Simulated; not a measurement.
# Fe wire along [110], 3 atoms a period: bands by functional and under strain

Aim: is the Fe wire along [110], 3 atoms a period a metal or a semiconductor?

Main program and level: unnamed code; DFT PBE, plane waves, PAW; relaxation of a wire's period, in the first sound run; inputs show where later runs differ.

### Step 1. Starting point

The cell holds 3 atoms: 3 Fe. Cell: a = 9.630 Å, b = 6.800 Å, c = 4.002 Å, α = 90.0°, β = 90.0°, γ = 90.0°. Vacuum lies along a and b. The structure's axis is c.

### Step 2. Relaxing the period

Band widths follow the bond lengths, so the wire is relaxed first. The atoms and the third cell vector are free; the box across stays fixed as vacuum. Moments are seeded so that a magnetic state can form if it lies lower. A Fermi-Dirac smearing is set since the result may be a metal. The pressure printed is a third of the stress's trace over the whole box, vacuum included; only the stress along the axis is relaxed.

The input, input.yaml:

```yaml
crystal:
  lattice:
    - [9.63, 0.0, 0.0]
    - [0.0, 6.8, 0.0]
    - [0.0, 0.0, 4.0022243815]
  atoms:
    - { symbol: Fe, position: [0.5, 0.5, 0.0], spin: 2.4 }
    - { symbol: Fe, position: [0.353063344, 0.5, 0.5], spin: 2.4 }
    - { symbol: Fe, position: [0.646936656, 0.5, 0.5], spin: 2.4 }
magnetization:
  spin_polarized: true
kpoints:
  mp_grid: { grid: [1, 1, 20] }
scf:
  occupations: { method: fermi_dirac, width: 0.05 }
hamiltonian:
  xc: pbe
relax:
  cell: { fix: [a, b, alpha, beta, gamma] }
  max_steps: 60
```

Run with:

```console
$ dft run input.yaml --threads 8 --pin off --max-ram 16384MiB --backend cpu --events-out ev --progress --plain --runs-dir out
```

Numbers of over 12 decimals in the logs are rounded to 6 here.

The log of the run:

```text
Engine: dft, x86_64-unknown-linux-gnu
Pseudopotentials: kind: paw
Pseudopotential: Fe, paw, valence charge 16, recommended cutoff 420 eV (normal), Fe.paw
Functional definition: PBE
  parameter kappa = 0.804
  parameter beta = 0.066725
  exchange = pbe_x(kappa = kappa, mu = beta*pi^2/3)
  correlation = pbe_c(beta = beta)
Crystal: 3 atoms, lattice volume = 262.082 Å³
Basis set: ecut = 420 eV, 5131 PW (Γ), exchange–correlation on 144×96×54 points (8 copies of the dense FFT grid, shifted against one another)
Bands: 34, of which v1, the nominal top of the filled ones, is band 24 counted from 1 (23 counted from 0)
Symmetry: 8 space group operations
Space group: Pmmm (ITA 47), of the structure as read, at distance tolerance 6.4e-5 Å
Magnetic group: BNS 47.249 (UNI 347), of the structure as read, at distance tolerance 6.4e-5 Å
k-points: 11 of 20
Non-local potential: Fe, projectors of the file, l = 0: 3, l = 1: 2, l = 2: 3, l = 3: 1
PAW form: soft (Blöchl's): semilocal exchange-correlation on the pseudo side does not see the compensation charge
PAW one-centre angular grid: Fe, 590 points (default); XC on 64 Gauss nodes
Initial density: superposition of atomic densities (neutral atoms: chi_scale 0, normalization atom)
Starting moments: Σ|m| = 7.2 μB on 3 of 3 sites
Initial wavefunctions: pseudopotential atomic-orbital guess
Functional: x = pbe(κ = 0.804, μ = 0.219515), c = pbe(β = 0.066725)
SCF iter   1: F=—  HF=-13431.032638 eV  |F-HF|=—  |Δ(HF+E_count)|=         —  Δρ=3.99e-2 (↑3.99e-2 ↓2.46e-2)  dr2=6.99e0  dr2_m=1.97e0  M=8.469 μB ∫|m|=8.586 μB  β_m=0.30  ethr=3.10e-3  ⟨swp⟩=6.9  Hψ=3343  notcnv=0
Mixer restart at iter 1: flushing history
preconditioner: auto → LDOS  [metal: Δε(μ)=0.046 eV  Ē_g=3.719 eV  σ=0.050 eV  W_gap=0.22  n_scr=44 (ndim 8)  ℏωp=11.2 eV  f_vac=0.608  D(μ)=6.40/eV (n_scr^D=44)]
spin=Collinear: LDOS preconditioning applied to the charge; magnetization (m = ρ↑ − ρ↓) channel mixes plain (no charge-response kernel on spin).
SCF iter   2: F=—  HF=-13431.734992 eV  |F-HF|=—  |Δ(HF+E_count)|=   7.02e-1  Δρ=2.87e-2 (↑2.87e-2 ↓2.25e-2)  dr2=2.20e0  dr2_m=1.41e0  M=8.927 μB ∫|m|=9.044 μB  β_m=0.61  ethr=3.10e-3  ⟨swp⟩=3.0  Hψ=1397  notcnv=0  defer=19
SCF iter   3: F=—  HF=-13433.579149 eV  |F-HF|=—  |Δ(HF+E_count)|=    1.84e0  Δρ=9.07e-3 (↑9.07e-3 ↓5.84e-3)  dr2=7.46e-2  dr2_m=1.18e-1  M=9.511 μB ∫|m|=9.736 μB  β_m=0.72  ethr=3.10e-3  ⟨swp⟩=3.0  Hψ=1381  notcnv=0  defer=19
SCF iter   4: F=—  HF=-13433.750845 eV  |F-HF|=—  |Δ(HF+E_count)|=         —  Δρ=5.50e-3 (↑2.60e-3 ↓5.50e-3)  dr2=1.16e-1  dr2_m=7.02e-3  M=9.591 μB ∫|m|=9.916 μB  β_m=0.72  ethr=1.55e-4  ⟨swp⟩=3.1  Hψ=1826  notcnv=0  defer=20
SCF iter   5: F=—  HF=-13433.749001 eV  |F-HF|=—  |Δ(HF+E_count)|=   1.84e-3  Δρ=3.84e-3 (↑3.84e-3 ↓1.98e-3)  dr2=5.04e-2  dr2_m=3.08e-3  M=9.585 μB ∫|m|=9.923 μB  β_m=0.59  ethr=1.55e-4  ⟨swp⟩=2.9  Hψ=1468  notcnv=0  defer=20
SCF iter   6: F=—  HF=-13433.732539 eV  |F-HF|=—  |Δ(HF+E_count)|=   1.65e-2  Δρ=1.16e-3 (↑1.16e-3 ↓5.93e-4)  dr2=2.87e-3  dr2_m=7.66e-4  M=9.589 μB ∫|m|=9.938 μB  β_m=0.80  ethr=1.05e-4  ⟨swp⟩=2.1  Hψ=1338  notcnv=0  defer=29
SCF iter   7: F=—  HF=-13433.732620 eV  |F-HF|=—  |Δ(HF+E_count)|=   8.10e-5  Δρ=3.76e-4 (↑3.76e-4 ↓2.73e-4)  dr2=5.89e-4  dr2_m=5.58e-5  M=9.591 μB ∫|m|=9.952 μB  β_m=0.69  ethr=5.99e-6  ⟨swp⟩=2.1  Hψ=1167  notcnv=0  defer=29
SCF iter   8: F=—  HF=-13433.732573 eV  |F-HF|=—  |Δ(HF+E_count)|=   4.74e-5  Δρ=8.49e-5 (↑8.06e-5 ↓8.49e-5)  dr2=2.05e-5  dr2_m=7.20e-6  M=9.591 μB ∫|m|=9.954 μB  β_m=0.76  ethr=1.23e-6  ⟨swp⟩=2.0  Hψ=1089  notcnv=0  defer=29
SCF iter   9: F=—  HF=-13433.732592 eV  |F-HF|=—  |Δ(HF+E_count)|=   1.92e-5  Δρ=1.96e-5 (↑1.44e-5 ↓1.96e-5)  dr2=9.96e-7  dr2_m=3.40e-7  M=9.592 μB ∫|m|=9.956 μB  β_m=0.88  ethr=4.27e-8  ⟨swp⟩=2.0  Hψ=1160  notcnv=0  defer=29
SCF iter  10: F=—  HF=-13433.732593 eV  |F-HF|=—  |Δ(HF+E_count)|=   1.33e-6  Δρ=5.82e-6 (↑5.82e-6 ↓4.96e-6)  dr2=1.93e-7  dr2_m=2.87e-8  M=9.592 μB ∫|m|=9.956 μB  β_m=0.88  ethr=2.07e-9  ⟨swp⟩=2.1  Hψ=1160  notcnv=0  defer=29
SCF iter  11: F=—  HF=-13433.732593 eV  |F-HF|=—  |Δ(HF+E_count)|=   8.19e-9  Δρ=2.26e-6 (↑2.18e-6 ↓2.26e-6)  dr2=5.53e-9  dr2_m=8.75e-9  M=9.592 μB ∫|m|=9.956 μB  β_m=0.94  ethr=4.02e-10  ⟨swp⟩=2.0  Hψ=1015  notcnv=0  defer=29
SCF iter  12: F=-13433.732593 eV  HF=-13433.732593 eV  |F-HF|=1.08e-9  |Δ(HF+E_count)|=   6.07e-9  Δρ=7.55e-7 (↑5.50e-7 ↓7.55e-7)  dr2=1.73e-9  dr2_m=3.48e-10  M=9.592 μB ∫|m|=9.956 μB  ethr=1.15e-11  ⟨swp⟩=1.4  Hψ=2089  notcnv=0
SCF 1 converged in 12 iterations: F = -13433.732593 eV  dr2 = 1.73e-9
  greatest PAW one-centre occupation: 1.004 electrons in one spin orbital (limit 2), on the Fe atom at site 2 (counted from 0), in its partial waves of l = 1
relax step   1: F+E_penalty+E_count = -13433.73259339 eV  Δ(F+E_penalty+E_count) = +0.000e0 eV  max|allowed force component| = 1.588e0 eV/Å  Δτ_max = 0.0000 Å  P = -2.047 GPa  Ω = 262.082 Å³  fix = [a, b, alpha, beta, gamma]  reactions: a -2.575, b -0.282 GPa  (12 SCF iters, dr2 threshold 1.00e-7 eV, accepted)
Crystal: 3 atoms, lattice volume = 260.719 Å³
Basis set: ecut = 420 eV, 5107 PW (Γ), exchange–correlation on 144×96×54 points (8 copies of the dense FFT grid, shifted against one another)
Initial density: handed on by an earlier stage of this run
Starting moments: Σ|m| = 7.2 μB on 3 of 3 sites; this step starts from the density that it was given
Initial wavefunctions: those handed on with the density
iter 1 solved again at ethr=8.18e-4 eV; its pass at ethr=3.10e-3 eV (dr2=3.93e-1 eV) is discarded
SCF iter   1: F=—  HF=-13433.867386 eV  |F-HF|=—  |Δ(HF+E_count)|=         —  Δρ=1.69e-2 (↑1.55e-2 ↓1.69e-2)  dr2=4.00e-1  dr2_m=5.54e-1  M=9.355 μB ∫|m|=9.703 μB  β_m=0.30  ethr=8.18e-4  ⟨swp⟩=1.1  Hψ=3781  notcnv=0
preconditioner: auto → LDOS  [metal: Δε(μ)=0.036 eV  Ē_g=4.385 eV  σ=0.050 eV  W_gap=0.17  n_scr=44 (ndim 8)  ℏωp=11.3 eV  f_vac=0.666  D(μ)=3.18/eV (n_scr^D=10)]
spin=Collinear: LDOS preconditioning applied to the charge; magnetization (m = ρ↑ − ρ↓) channel mixes plain (no charge-response kernel on spin).
SCF iter   2: F=—  HF=-13433.978427 eV  |F-HF|=—  |Δ(HF+E_count)|=   1.11e-1  Δρ=1.23e-2 (↑1.03e-2 ↓1.23e-2)  dr2=8.78e-2  dr2_m=2.81e-1  M=9.380 μB ∫|m|=9.716 μB  β_m=0.54  ethr=8.18e-4  ⟨swp⟩=2.6  Hψ=1262  notcnv=0
SCF iter   3: F=—  HF=-13434.178618 eV  |F-HF|=—  |Δ(HF+E_count)|=   2.00e-1  Δρ=2.81e-3 (↑2.81e-3 ↓2.56e-3)  dr2=1.18e-2  dr2_m=1.29e-2  M=9.388 μB ∫|m|=9.705 μB  β_m=0.57  ethr=1.83e-4  ⟨swp⟩=3.4  Hψ=1589  notcnv=0  defer=3
[...]
SCF iter   9: F=-13434.205628 eV  HF=-13434.205628 eV  |F-HF|=6.52e-8  |Δ(HF+E_count)|=   5.89e-8  Δρ=3.15e-6 (↑2.13e-6 ↓3.15e-6)  dr2=6.49e-8  dr2_m=1.43e-9  M=9.149 μB ∫|m|=9.421 μB  ethr=7.26e-11  ⟨swp⟩=2.3  Hψ=2327  notcnv=0
SCF 3 converged in 9 iterations: F = -13434.205628 eV  dr2 = 6.49e-8
relax step   3: F+E_penalty+E_count = -13434.20562764 eV  Δ(F+E_penalty+E_count) = -1.500e-2 eV  max|allowed force component| = 6.299e-1 eV/Å  Δτ_max = 0.0783 Å  P = +0.245 GPa  Ω = 257.260 Å³  energy of the carried Pulay correction = +3.818e-4 eV  fix = [a, b, alpha, beta, gamma]  reactions: a +1.015, b -0.299 GPa  (9 SCF iters, dr2 threshold 3.00e-7 eV, accepted)
[...]
relax step   4: F+E_penalty+E_count = -13434.24178071 eV  Δ(F+E_penalty+E_count) = -3.615e-2 eV  max|allowed force component| = 3.549e-3 eV/Å  Δτ_max = 0.0552 Å  P = -0.178 GPa  Ω = 254.073 Å³  energy of the carried Pulay correction = +6.381e-4 eV  fix = [a, b, alpha, beta, gamma]  reactions: a +0.121, b -0.292 GPa  (9 SCF iters, dr2 threshold 3.00e-7 eV, accepted)
[...]
relax step   5: F+E_penalty+E_count = -13434.24428340 eV  Δ(F+E_penalty+E_count) = -2.503e-3 eV  max|allowed force component| = 5.701e-3 eV/Å  Δτ_max = 0.0192 Å  P = +0.023 GPa  Ω = 249.298 Å³  energy of the carried Pulay correction = +1.028e-3 eV  fix = [a, b, alpha, beta, gamma]  reactions: a +0.119, b -0.289 GPa  (9 SCF iters, dr2 threshold 3.00e-7 eV, accepted)
[...]
relax step   6: F+E_penalty+E_count = -13434.24548386 eV  Δ(F+E_penalty+E_count) = -1.200e-3 eV  max|allowed force component| = 5.238e-3 eV/Å  Δτ_max = 0.0082 Å  P = -0.066 GPa  Ω = 251.249 Å³  energy of the carried Pulay correction = +8.680e-4 eV  fix = [a, b, alpha, beta, gamma]  reactions: a +0.119, b -0.291 GPa  (7 SCF iters, dr2 threshold 1.44e-7 eV, accepted)
Initial wavefunctions: pseudopotential atomic-orbital guess (no wavefunctions were taken with the density)
iter 1 solved again at ethr=2.48e-6 eV; its pass at ethr=3.10e-3 eV (dr2=1.19e-3 eV) is discarded
SCF iter   1: F=—  HF=-13434.244546 eV  |F-HF|=—  |Δ(HF+E_count)|=         —  Δρ=2.94e-5 (↑2.42e-5 ↓2.94e-5)  dr2=3.02e-6  dr2_m=2.08e-7  M=9.108 μB ∫|m|=9.400 μB  β_m=0.65  ethr=2.48e-6  ⟨swp⟩=3.1  Hψ=4945  notcnv=0
eigensolver tolerance schedule: the retry pair's looser diagonalisation over-reported the residual by 392.78 of it (diagonalisation noise at 0.46 of the residual, at the tolerance the schedule requests for it); recorded, not acted on — ethr = c·dr2/N_el stays at c = 1.0e-1
preconditioner: auto → LDOS  [metal: Δε(μ)=0.047 eV  Ē_g=4.404 eV  σ=0.050 eV  W_gap=0.22  n_scr=10 (ndim 8)  ℏωp=11.5 eV  f_vac=0.664  D(μ)=2.36/eV (n_scr^D=8)]
spin=Collinear: LDOS preconditioning applied to the charge; magnetization (m = ρ↑ − ρ↓) channel mixes plain (no charge-response kernel on spin).
SCF iter   2: F=—  HF=-13434.244489 eV  |F-HF|=—  |Δ(HF+E_count)|=   5.74e-5  Δρ=2.25e-5 (↑2.25e-5 ↓1.32e-5)  dr2=2.14e-6  dr2_m=9.83e-8  M=9.108 μB ∫|m|=9.400 μB  β_m=0.61  ethr=6.30e-9  ⟨swp⟩=2.1  Hψ=1244  notcnv=0
SCF iter   3: F=—  HF=-13434.244488 eV  |F-HF|=—  |Δ(HF+E_count)|=   1.77e-7  Δρ=9.10e-6 (↑9.10e-6 ↓8.06e-6)  dr2=3.31e-7  dr2_m=1.49e-8  M=9.108 μB ∫|m|=9.400 μB  β_m=0.53  ethr=4.46e-9  ⟨swp⟩=2.0  Hψ=996  notcnv=0
SCF iter   4: F=—  HF=-13434.244488 eV  |F-HF|=—  |Δ(HF+E_count)|=   1.05e-8  Δρ=4.12e-6 (↑4.12e-6 ↓2.44e-6)  dr2=5.11e-8  dr2_m=1.23e-8  M=9.107 μB ∫|m|=9.400 μB  β_m=0.68  ethr=6.90e-10  ⟨swp⟩=2.1  Hψ=1176  notcnv=0
SCF iter   5: F=—  HF=-13434.244488 eV  |F-HF|=—  |Δ(HF+E_count)|=   1.77e-8  Δρ=1.34e-6 (↑1.34e-6 ↓9.86e-7)  dr2=4.67e-9  dr2_m=2.04e-9  M=9.107 μB ∫|m|=9.400 μB  β_m=0.78  ethr=1.06e-10  ⟨swp⟩=2.0  Hψ=996  notcnv=0
SCF iter   6: F=—  HF=-13434.244488 eV  |F-HF|=—  |Δ(HF+E_count)|=  8.60e-10  Δρ=4.39e-7 (↑4.39e-7 ↓2.76e-7)  dr2=5.09e-10  dr2_m=2.44e-10  M=9.107 μB ∫|m|=9.400 μB  β_m=0.84  ethr=9.74e-12  ⟨swp⟩=2.0  Hψ=1010  notcnv=0
SCF iter   7: F=—  HF=-13434.244488 eV  |F-HF|=—  |Δ(HF+E_count)|=   1.05e-9  Δρ=1.70e-7 (↑1.70e-7 ↓1.33e-7)  dr2=1.37e-10  dr2_m=4.96e-12  M=9.107 μB ∫|m|=9.400 μB  β_m=0.73  ethr=1.06e-12  ⟨swp⟩=2.3  Hψ=1117  notcnv=0
SCF iter   8: F=—  HF=-13434.244488 eV  |F-HF|=—  |Δ(HF+E_count)|=  3.64e-11  Δρ=6.64e-8 (↑6.64e-8 ↓3.62e-8)  dr2=1.13e-11  dr2_m=1.98e-12  M=9.107 μB ∫|m|=9.400 μB  β_m=0.64  ethr=1.00e-12  ⟨swp⟩=1.4  Hψ=758  notcnv=0
SCF iter   9: F=—  HF=-13434.244488 eV  |F-HF|=—  |Δ(HF+E_count)|=  1.82e-12  Δρ=1.59e-8 (↑1.59e-8 ↓1.36e-8)  dr2=4.14e-13  dr2_m=2.34e-13  M=9.107 μB ∫|m|=9.400 μB  β_m=0.73  ethr=1.00e-12  ⟨swp⟩=1.0  Hψ=748  notcnv=0
SCF iter  10: F=-13434.244488 eV  HF=-13434.244488 eV  |F-HF|=1.82e-12  |Δ(HF+E_count)|=  7.28e-12  Δρ=3.01e-8 (↑8.14e-9 ↓3.01e-8)  dr2=1.86e-12  dr2_m=8.21e-13  M=9.107 μB ∫|m|=9.400 μB  ethr=1.00e-12  ⟨swp⟩=4.0  Hψ=2777  notcnv=0
SCF 7 converged in 10 iterations: F = -13434.244488 eV  dr2 = 1.86e-12
relax step   7: F+E_penalty+E_count = -13434.24448838 eV  Δ(F+E_penalty+E_count) = +9.955e-4 eV  max|allowed force component| = 4.899e-3 eV/Å  Δτ_max = 0.0000 Å  P = -0.063 GPa  Ω = 251.249 Å³  fix = [a, b, alpha, beta, gamma]  reactions: a +0.123, b -0.289 GPa  stress off target by 2.31e-2 GPa on what of the cell is left free  SCF on the basis re-selected at this cell (its energy is not comparable with the rows above)  (10 SCF iters)
basis re-selected at this cell: Δ(F+E_penalty+E_count) = +9.955e-4 eV, ΔP = +0.003 GPa vs the last step (what re-selecting the basis moved, of the pressure what is left beyond the Pulay correction that the steps carried, after the strain that the cell walked since its last selection, with what the two solves' SCF thresholds leave and, on support functions, any second-order correction that the steps lacked; it is no m [...]
SCF converged after 10 iterations
Magnetization: 9.1075 μB (28.5537 up, 19.4463 down)
Absolute magnetization: 9.4010 μB (∫|ρ↑−ρ↓|, with the PAW one-centre terms)
Spin contamination: 0.1506 ħ² per cell (⟨S²⟩ above its minimum at these occupations)
Per-site moments (μB) at R_I (Å): [(2.528084, 0.936545), (2.890132, 0.936545), (2.890132, 0.936545)]
Free energy (F): -13434.244488 eV
Harris-Foulkes:  -13434.244488 eV  (|F-HF|=1.82e-12)
Internal energy: -13434.223721 eV  (E = F + TS)
E sigma→0 (E₀):  -13434.234105 eV
Entropy (-TS):   -0.020767 eV (-6.922 meV/atom)
Fermi energy:    -0.812746 eV
--- Per-component energies (eV) ---
  E_band       = -1554.923562
  E_kinetic    = 1043.501328
  E_local      = -19293.006562  (includes V_loc(G=0)·N_el)
  E_nonlocal   = 679.220418
  E_hartree    = 8690.778849
  E_xc         = -342.663590
  E_vxc        = -440.207171  (∫ρ·V_xc dr)
  E_paw        = -4115.904783  (= ΣΔE_a)
  E_vpaw       = -925.991749  (= ΣTr[D̂ρ^β])
  E_aug_tail   = 0.002488  (compensation charges beyond the density's cutoff)
  E_ewald      = -96.151869
  E_smearing   = -0.020767  (= −TS)
  E_closure    = 0.000000  (closes the sum)
  Σ components = -13434.244488   (vs F -13434.244488, Δ=0.00e0)
--- Forces (eV/Å), atoms counted from 1 ---
  atom   1  Fe     0.00000000     0.00000000     0.00000000
  atom   2  Fe     0.00489887    -0.00000000    -0.00000000
  atom   3  Fe    -0.00489887     0.00000000     0.00000000
  max |Σ_I F_I| component: 2.27e-28 eV/Å
--- Stress (GPa, compression-positive) ---
        0.122608      -0.000000      -0.000000
       -0.000000      -0.289375       0.000000
       -0.000000       0.000000      -0.023077
  P = ⅓ Tr σ = -0.0633 GPa (-0.633 kbar)
--- Relaxed structure (6 steps of the walk, 6 accepted, 1 SCFs on fresh bases) ---
  F+E_penalty+E_count = -13434.24448838 eV   max|allowed force component| = 4.899e-3 eV/Å   (the final SCF, on the basis selected at the relaxed cell)
  cell:  # Å, volume = 251.2488 Å³
    - [9.63, 0, 0]
    - [0, 6.8, 0]
    - [0, 0, 3.836797]
  atoms:
    - { symbol: Fe, position: [0.5, 0.5, 0] }
    - { symbol: Fe, position: [0.373905, 0.5, 0.5] }
    - { symbol: Fe, position: [0.626095, 0.5, 0.5] }
```

Run time: 6.3 s. Hardware: 8 threads of AMD EPYC 9B45 (Zen 5), shared host; peak memory 0.88 GiB.

The steps of the relaxation:

```csv
step,energy less that of the first step (eV),largest force component (eV/Å),pressure (GPa),volume (Å³)
1,0.0000,1.5885,-2.05,262.08
2,-0.4580,0.5201,-0.78,260.72
3,-0.4730,0.6299,0.24,257.26
4,-0.5092,0.0035,-0.18,254.07
5,-0.5117,0.0057,0.02,249.30
6,-0.5129,0.0052,-0.07,251.25
7*,-0.5119,0.0049,-0.06,251.25
```

Relaxation steps marked * repeat the geometry before them on a plane-wave basis chosen anew for their cell, so energy and pressure can jump there.

The run keeps the 8 symmetry operations that it works with, so distortions that break them were not tested.

```csv
cell as run,before,after,change
c (Å),4.002,3.837,-4.1 %
```

The atoms that moved most (Å, along periodic axes as changes of fractional coordinates times the final cell, across vacuum about the mean position):

```csv
atom,dx,dy,dz,length
Fe3,-0.201,0.000,0.000,0.201
Fe2,0.201,0.000,0.000,0.201
```

The relaxed structure:

```cif
data_structure
_symmetry_space_group_name_H-M 'P 1'
_symmetry_Int_Tables_number 1
_cell_length_a 9.6300
_cell_length_b 6.8000
_cell_length_c 3.8368
_cell_angle_alpha 90.000
_cell_angle_beta 90.000
_cell_angle_gamma 90.000
_cell_volume 251.25
loop_
_atom_site_label
_atom_site_type_symbol
_atom_site_fract_x
_atom_site_fract_y
_atom_site_fract_z
_atom_site_occupancy
Fe1 Fe 0.50000 0.50000 0.00000 1
Fe2 Fe 0.37390 0.50000 0.50000 1
Fe3 Fe 0.62610 0.50000 0.50000 1
```

Numbers from this step:

```
energy at zero smearing    : -13434.2341 eV
total moment               : 9.107 μB
absolute moment            : 9.401 μB
cell length along the wire : 3.837 Å
```

Site moment by atom:

```csv
atom,site moment (μB)
Fe1,2.53
Fe2,2.89
Fe3,2.89
```

The cell's length comes to 3.837 Å with an absolute moment of 9.40 μB a cell.

[end of part 1 of 3]

[Logs are printed without paths, hosts, clocks, repeated set-up lines and the standing remarks that a program may print on its own settings, such as how far it seeks lower states.]

[Hosts, paths, dates, database ids (printed as entryN), source tags and the programs' standing remarks are cut or masked in the printed files.]
